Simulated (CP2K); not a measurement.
# Near-edge X-ray absorption of carboxyacetaldehyde by TDDFT, part 2 of 3

Aim: the absorption lines of gas-phase carboxyacetaldehyde (O K edge), atom by atom, and how they depend on functional, basis and the core-level correction.

CP2K 2026.2; core excitations of carboxyacetaldehyde by linear-response TDDFT with core-valence separation.

So far. Step 2 (Geometry): The optimisation converged. Bond lengths (Å): O1–C2 1.215, C2–C3 1.522, C3–C4 1.510, C4–O5 1.216, C4–O6 1.369, O–H 0.980, C–H 1.100 to 1.118.

## (4) GW2X correction, O K edge

Level of this step: core excitations by linear-response TDDFT with core-valence separation, all-electron GAPW, PBEh(45%), GW2X correction of the core level (CP2K).

Changed: GW2X switched on. The orbitals of the earlier run with this functional and basis are copied in, so most of the SCF is skipped.

The input, run.inp:

```
&GLOBAL
  PROJECT mol
  RUN_TYPE ENERGY
  PRINT_LEVEL LOW
  PREFERRED_DIAG_LIBRARY SCALAPACK
&END GLOBAL
&FORCE_EVAL
  &DFT
    BASIS_SET_FILE_NAME EMSL_BASIS_SETS
    POTENTIAL_FILE_NAME POTENTIAL
    AUTO_BASIS RI_XAS MEDIUM
    CHARGE 0
    &MGRID
      CUTOFF 300
      REL_CUTOFF 50
      NGRIDS 5
    &END MGRID
    &QS
      METHOD GAPW
    &END QS
    &POISSON
      PERIODIC NONE
      PSOLVER WAVELET
    &END POISSON
    &SCF
      SCF_GUESS RESTART
      EPS_SCF 1.0E-07
      MAX_SCF 60
    &END SCF
    &XC
      &XC_FUNCTIONAL
        &HYB_GGA_XC_PBEH
          _BETA 0.45
        &END HYB_GGA_XC_PBEH
      &END XC_FUNCTIONAL
      &HF
        FRACTION 0.45
        &MEMORY
          MAX_MEMORY 4800
        &END MEMORY
      &END HF
    &END XC
    &XAS_TDP
      &DONOR_STATES
        DEFINE_EXCITED BY_INDEX
        ATOM_LIST 1 5 6
        STATE_TYPES 1s 1s 1s
        N_SEARCH 6
        LOCALIZE
      &END DONOR_STATES
      TAMM_DANCOFF T
      N_EXCITED 30
      GRID O 150 200
      &KERNEL
        RI_REGION 3
        &XC_FUNCTIONAL
          &HYB_GGA_XC_PBEH
            _BETA 0.45
          &END HYB_GGA_XC_PBEH
        &END XC_FUNCTIONAL
        &EXACT_EXCHANGE
          FRACTION 0.45
        &END EXACT_EXCHANGE
      &END KERNEL
      &GW2X
      &END GW2X
    &END XAS_TDP
    &LOCALIZE
    &END LOCALIZE
  &END DFT
  &SUBSYS
    &CELL
      ABC 14 14 14
      PERIODIC NONE
    &END CELL
    &TOPOLOGY
      &CENTER_COORDINATES
      &END CENTER_COORDINATES
    &END TOPOLOGY
    &COORD
      O    -1.225964    1.199770   -1.207470
      C    -1.430977    0.505116   -0.231661
      C    -0.396914   -0.365093    0.469340
      C     0.949842   -0.369080   -0.212678
      O     1.263690   -1.113143   -1.121694
      O     1.791784    0.578238    0.303705
      H    -2.444150    0.456864    0.238013
      H    -0.326393   -0.025014    1.513505
      H    -0.790067   -1.392517    0.484000
      H     2.609150    0.524858   -0.235059
    &END COORD
    &KIND O
      BASIS_SET aug-cc-pVDZ
      POTENTIAL ALL
    &END KIND
    &KIND C
      BASIS_SET aug-cc-pVDZ
      POTENTIAL ALL
    &END KIND
    &KIND H
      BASIS_SET aug-cc-pVDZ
      POTENTIAL ALL
    &END KIND
  &END SUBSYS
&END FORCE_EVAL
```

Run with:

```sh
$ OMP_NUM_THREADS=2 cp2k.psmp -i run.inp -o run.out
```

Numbers of over 12 decimals in the logs are rounded to 6 here.

The program printed:

```text
 [... SCF ...]
 Total energy:                                              -342.083718
 [...]
  # Start of calculations for donor state of type 1s for atom   5 of kind O
    The following localized MO(s) have been associated with the donor state(s)
    based on the overlap with the components of a minimal STO basis:
                                             Spin   MO index     overlap(sum)
                                                1          3          0.99586
    The next best overlap for spin 1 is 0.00000 for MO with index    1
    Mulliken population analysis retricted to the associated MO(s) yields:
                                                  Spin  MO index     charge
                                                     1         3      0.996
    - GW2X correction for donor MO with spin  1 and MO index    3:
                             iteration                convergence (eV)
                                     1                       16.508260
                                     2                        4.898113
                                     3                        0.144223
                                     4                        0.000101
      Final GW2X shift for this donor MO (eV):   4.971629
    Calculations done:
    First singlet XAS excitation energy (eV):                532.342672
    Ionization potentials for XPS (GW2X):                    538.219023
  # Start of calculations for donor state of type 1s for atom   6 of kind O
    The following localized MO(s) have been associated with the donor state(s)
    based on the overlap with the components of a minimal STO basis:
                                             Spin   MO index     overlap(sum)
                                                1          1          0.99660
    The next best overlap for spin 1 is 0.00000 for MO with index    1
    Mulliken population analysis retricted to the associated MO(s) yields:
                                                  Spin  MO index     charge
                                                     1         1      0.997
    - GW2X correction for donor MO with spin  1 and MO index    1:
                             iteration                convergence (eV)
[...]
Final GW2X shift for this donor MO (eV):   5.301767
    Calculations done:
    First singlet XAS excitation energy (eV):                536.011969
    Ionization potentials for XPS (GW2X):                    540.081176
  # Computing the RI 3-center Exchange integrals for batch    2(/   2) of 1 atoms of kind: O
  # Start of calculations for donor state of type 1s for atom   1 of kind O
    The following localized MO(s) have been associated with the donor state(s)
    based on the overlap with the components of a minimal STO basis:
                                             Spin   MO index     overlap(sum)
                                                1          2          0.99625
    The next best overlap for spin 1 is 0.00000 for MO with index    1
    Mulliken population analysis retricted to the associated MO(s) yields:
                                                  Spin  MO index     charge
                                                     1         2      0.996
    - GW2X correction for donor MO with spin  1 and MO index    2:
                             iteration                convergence (eV)
[...]
3                        0.154426
                                     4                        0.000118
      Final GW2X shift for this donor MO (eV):   5.039524
    Calculations done:
    First singlet XAS excitation energy (eV):                531.483884
    Ionization potentials for XPS (GW2X):                    538.714838
  !===========================================================================!
  !     End of TDDFPT driven X-rays absorption spectroscopy calculations      !
  !===========================================================================!
 ENERGY| Total FORCE_EVAL ( QS ) energy [hartree]           -340.560959
```

Wall time 30 s (2 threads of Arm Neoverse V1, shared host); peak memory 2 GiB.

The closing ENERGY line (-340.561 Ha) differs from the SCF total energy (-342.084 Ha); it is printed after the GW2X step and isn't used here.

Against PBEh(45%) in aug-cc-pVDZ, the leading lines move by +5.04 eV (O1, to 531.48), +4.97 eV (O5, to 532.34) and +5.30 eV (O6, to 536.01).

```tsv
atom	GW2X shift (eV)	core ionisation energy (eV)	leading line (eV)	term value (eV)
O1	5.04	538.71	531.48	7.23
O5	4.97	538.22	532.34	5.88
O6	5.30	540.08	536.01	4.07
```

## (5) Another functional, O K edge

Changed: functional from PBEh(45%) to PBE0.

The input, run.inp:

```
&GLOBAL
  PROJECT mol
  RUN_TYPE ENERGY
  PRINT_LEVEL LOW
  PREFERRED_DIAG_LIBRARY SCALAPACK
&END GLOBAL
&FORCE_EVAL
  &DFT
    BASIS_SET_FILE_NAME EMSL_BASIS_SETS
    POTENTIAL_FILE_NAME POTENTIAL
    AUTO_BASIS RI_XAS MEDIUM
    CHARGE 0
    &MGRID
      CUTOFF 300
      REL_CUTOFF 50
      NGRIDS 5
    &END MGRID
    &QS
      METHOD GAPW
    &END QS
    &POISSON
      PERIODIC NONE
      PSOLVER WAVELET
    &END POISSON
    &SCF
      SCF_GUESS ATOMIC
      EPS_SCF 1.0E-07
      MAX_SCF 60
    &END SCF
    &XC
      &XC_FUNCTIONAL
        &HYB_GGA_XC_PBEH
        &END HYB_GGA_XC_PBEH
      &END XC_FUNCTIONAL
      &HF
        FRACTION 0.25
        &MEMORY
          MAX_MEMORY 4800
        &END MEMORY
      &END HF
    &END XC
    &XAS_TDP
      &DONOR_STATES
        DEFINE_EXCITED BY_INDEX
        ATOM_LIST 1 5 6
        STATE_TYPES 1s 1s 1s
        N_SEARCH 6
        LOCALIZE
      &END DONOR_STATES
      TAMM_DANCOFF T
      N_EXCITED 30
      GRID O 150 200
      &KERNEL
        RI_REGION 3
        &XC_FUNCTIONAL
          &HYB_GGA_XC_PBEH
          &END HYB_GGA_XC_PBEH
        &END XC_FUNCTIONAL
        &EXACT_EXCHANGE
          FRACTION 0.25
        &END EXACT_EXCHANGE
      &END KERNEL
    &END XAS_TDP
    &LOCALIZE
    &END LOCALIZE
  &END DFT
  &SUBSYS
    &CELL
      ABC 14 14 14
      PERIODIC NONE
    &END CELL
    &TOPOLOGY
      &CENTER_COORDINATES
      &END CENTER_COORDINATES
    &END TOPOLOGY
    &COORD
      O    -1.225964    1.199770   -1.207470
      C    -1.430977    0.505116   -0.231661
      C    -0.396914   -0.365093    0.469340
      C     0.949842   -0.369080   -0.212678
      O     1.263690   -1.113143   -1.121694
      O     1.791784    0.578238    0.303705
      H    -2.444150    0.456864    0.238013
      H    -0.326393   -0.025014    1.513505
      H    -0.790067   -1.392517    0.484000
      H     2.609150    0.524858   -0.235059
    &END COORD
    &KIND O
      BASIS_SET aug-cc-pVDZ
      POTENTIAL ALL
    &END KIND
    &KIND C
      BASIS_SET aug-cc-pVDZ
      POTENTIAL ALL
    &END KIND
    &KIND H
      BASIS_SET aug-cc-pVDZ
      POTENTIAL ALL
    &END KIND
  &END SUBSYS
&END FORCE_EVAL
```

The program printed:

```text
 [... SCF ...]
 Total energy:                                              -342.077845
 [...]
  # Start of calculations for donor state of type 1s for atom   5 of kind O
    The following localized MO(s) have been associated with the donor state(s)
    based on the overlap with the components of a minimal STO basis:
                                             Spin   MO index     overlap(sum)
                                                1          3          0.99510
[...]
Mulliken population analysis retricted to the associated MO(s) yields:
                                                  Spin  MO index     charge
                                                     1         2      0.996
    Calculations done:
    First singlet XAS excitation energy (eV):                518.936244
  !===========================================================================!
  !     End of TDDFPT driven X-rays absorption spectroscopy calculations      !
  !===========================================================================!
 ENERGY| Total FORCE_EVAL ( QS ) energy [hartree]           -342.077845
```

Run time: 86 s. Hardware: 2 threads; peak memory 2 GiB; 2.5 min of CPU time.

Against PBEh(45%) in aug-cc-pVDZ, the leading lines move by -7.50 eV (O1, to 518.94), -7.76 eV (O5, to 519.61) and -8.72 eV (O6, to 521.99); the strength of O1's goes from 0.0472 to 0.0402. The next line of O1 over the strength cut lies 6.84 eV higher, against 6.40.

## (6) Another basis, O K edge

Changed: basis from aug-cc-pVDZ to pc-2.

The input, run.inp:

```
&GLOBAL
  PROJECT mol
  RUN_TYPE ENERGY
  PRINT_LEVEL LOW
  PREFERRED_DIAG_LIBRARY SCALAPACK
&END GLOBAL
&FORCE_EVAL
  &DFT
    BASIS_SET_FILE_NAME EMSL_BASIS_SETS
    POTENTIAL_FILE_NAME POTENTIAL
    AUTO_BASIS RI_XAS MEDIUM
    CHARGE 0
    &MGRID
      CUTOFF 300
      REL_CUTOFF 50
      NGRIDS 5
    &END MGRID
    &QS
      METHOD GAPW
    &END QS
    &POISSON
      PERIODIC NONE
      PSOLVER WAVELET
    &END POISSON
    &SCF
      SCF_GUESS ATOMIC
      EPS_SCF 1.0E-07
      MAX_SCF 60
    &END SCF
    &XC
      &XC_FUNCTIONAL
        &HYB_GGA_XC_PBEH
          _BETA 0.45
        &END HYB_GGA_XC_PBEH
      &END XC_FUNCTIONAL
      &HF
        FRACTION 0.45
        &MEMORY
          MAX_MEMORY 4800
        &END MEMORY
      &END HF
    &END XC
    &XAS_TDP
      &DONOR_STATES
        DEFINE_EXCITED BY_INDEX
        ATOM_LIST 1 5 6
        STATE_TYPES 1s 1s 1s
        N_SEARCH 6
        LOCALIZE
      &END DONOR_STATES
      TAMM_DANCOFF T
      N_EXCITED 30
      GRID O 150 200
      &KERNEL
        RI_REGION 3
        &XC_FUNCTIONAL
          &HYB_GGA_XC_PBEH
            _BETA 0.45
          &END HYB_GGA_XC_PBEH
        &END XC_FUNCTIONAL
        &EXACT_EXCHANGE
          FRACTION 0.45
        &END EXACT_EXCHANGE
      &END KERNEL
    &END XAS_TDP
    &LOCALIZE
    &END LOCALIZE
  &END DFT
  &SUBSYS
    &CELL
      ABC 14 14 14
      PERIODIC NONE
    &END CELL
    &TOPOLOGY
      &CENTER_COORDINATES
      &END CENTER_COORDINATES
    &END TOPOLOGY
    &COORD
      O    -1.225964    1.199770   -1.207470
      C    -1.430977    0.505116   -0.231661
      C    -0.396914   -0.365093    0.469340
      C     0.949842   -0.369080   -0.212678
      O     1.263690   -1.113143   -1.121694
      O     1.791784    0.578238    0.303705
      H    -2.444150    0.456864    0.238013
      H    -0.326393   -0.025014    1.513505
      H    -0.790067   -1.392517    0.484000
      H     2.609150    0.524858   -0.235059
    &END COORD
    &KIND O
      BASIS_SET pc-2
      POTENTIAL ALL
    &END KIND
    &KIND C
      BASIS_SET pc-2
      POTENTIAL ALL
    &END KIND
    &KIND H
      BASIS_SET pc-2
      POTENTIAL ALL
    &END KIND
  &END SUBSYS
&END FORCE_EVAL
```

The program printed:

```text
 [... SCF ...]
 Total energy:                                              -342.168930
 [...]
  # Start of calculations for donor state of type 1s for atom   5 of kind O
    The following localized MO(s) have been associated with the donor state(s)
    based on the overlap with the components of a minimal STO basis:
                                             Spin   MO index     overlap(sum)
                                                1          3          0.99915
[...]
Mulliken population analysis retricted to the associated MO(s) yields:
                                                  Spin  MO index     charge
                                                     1         2      1.000
    Calculations done:
    First singlet XAS excitation energy (eV):                525.840205
  !===========================================================================!
  !     End of TDDFPT driven X-rays absorption spectroscopy calculations      !
  !===========================================================================!
 ENERGY| Total FORCE_EVAL ( QS ) energy [hartree]           -342.168930
```

It took 1.8 min on 2 threads; peak memory 2.9 GiB.

Against PBEh(45%) in aug-cc-pVDZ, the leading lines move by -0.60 eV (O1, to 525.84), -0.60 eV (O5, to 526.77) and -0.54 eV (O6, to 530.17); the strength of O1's goes from 0.0472 to 0.0495.

```tsv
atom	energy (eV)	states	strength, one atom
O1 (bonded to C)	525.84	1	0.0495
	532.21	1	0.0017
	532.72	1	0.0018
	533.17	1	0.0047
O5 (bonded to C)	526.77	1	0.0420
	531.23	1	0.0026
	532.11	1	0.0035
	532.92	1	0.0026
O6 (bonded to C and H)	530.17	1	0.0176
	531.06	1	0.0241
	533.45	1	0.0062
	533.91	1	0.0267
```

[end of part 2 of 3]

[Banner, clock and machine lines of the logs are left out without a mark of their own.]

[Logs are printed without paths, hosts, clocks, repeated set-up lines and the standing remarks that a program may print on its own settings, such as how far it seeks lower states.]

[Hosts, paths, dates, database ids (printed as entryN), source tags and the programs' standing remarks are cut or masked in the printed files.]
